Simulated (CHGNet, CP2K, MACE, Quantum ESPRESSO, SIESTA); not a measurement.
# Counterpoise by hand: h-BN on Al2O3(0001) (56 atoms), CP2K double zeta, PBE+D3(BJ)

The cell holds 56 atoms (16 Al, 24 O, 8 B and 8 N). Recipe: 1 layer(s) of h-BN at its own lattice constant on a slab of Al2O3(0001) strained in the plane by up to 4.4 % to a common cell of 44 Å^2; gaps of 3.25 Å as starting values, 15 Å of vacuum, lowest layers held; not relaxed, displaced by a Gaussian of 0.01 Å. Lattice constants are starting values near those of PBE.

Calculated with CP2K 2026.2: PBE+D3(BJ); DZVP-UZH, GTH-PBE potentials, 600 Ry; k-points 2×1×1. All runs use one cell and frozen positions; the face is 43.72 Å².

```
                                              run  free energy (eV)
                                       whole cell        -14236.349
                                 lower part alone        -11431.495
                                 upper part alone         -2804.082
lower part, with the upper part's basis functions        -11431.514
upper part, with the lower part's basis functions         -2804.098
```

Task: Find the interaction energy per area with and without counterpoise, and the basis set superposition error of each part.

Worked:

Uncorrected: -14236.349 − (-11431.495) − (-2804.082) = -0.772 eV, or -17.7 meV/Å².

The added functions change the lower part by -11431.514 − (-11431.495) = -0.019 eV and the upper part by -2804.098 − (-2804.082) = -0.016 eV, both downwards, as a larger basis should.

Counterpoise: -14236.349 − (-11431.514) − (-2804.098) = -0.737 eV, or -16.9 meV/Å².

A plane-wave run of the same three cells (Quantum ESPRESSO, PBE+D3(BJ); plane waves, SSSP efficiency, 60/480 Ry; k-points 2×1×1), whose basis doesn't follow the atoms, gives -0.788 eV, or -18.0 meV/Å². The uncorrected value lies 0.4 meV/Å² from it and the corrected one 1.2, on the same side.

Limits: the two programs also differ in potentials, and the geometry isn't a DFT minimum.

Wall times in the study that this comes from, which may hold more runs than are used here, on shared hosts:

| program | run | level | formula | atoms | k-mesh | basis | hardware | runs | wall time |
| --- | --- | --- | --- | --- | --- | --- | --- | --- | --- |
| Quantum ESPRESSO's pw.x | SCF | PBE+D3(BJ) | Al2BNO3; Al2O3; BN | 16 to 56 | 2×1×1 | – | 4 MPI ranks of Arm Neoverse V2 | 7 | 1.8 to 15 min each |
| Quantum ESPRESSO's pw.x | SCF | PBE | Al2BNO3; Al2O3; BN | 16 to 56 | 2×1×1 | – | 4 MPI ranks of Arm Neoverse V2 | 6 | 1.9 to 15 min each |

[Logs are printed without paths, hosts, clocks, repeated set-up lines and the standing remarks that a program may print on its own settings, such as how far it seeks lower states.]

[Hosts, paths, dates, database ids (printed as entryN), source tags and the programs' standing remarks are cut or masked in the printed files.]

[This study's Quantum ESPRESSO runs used version 7.5.]
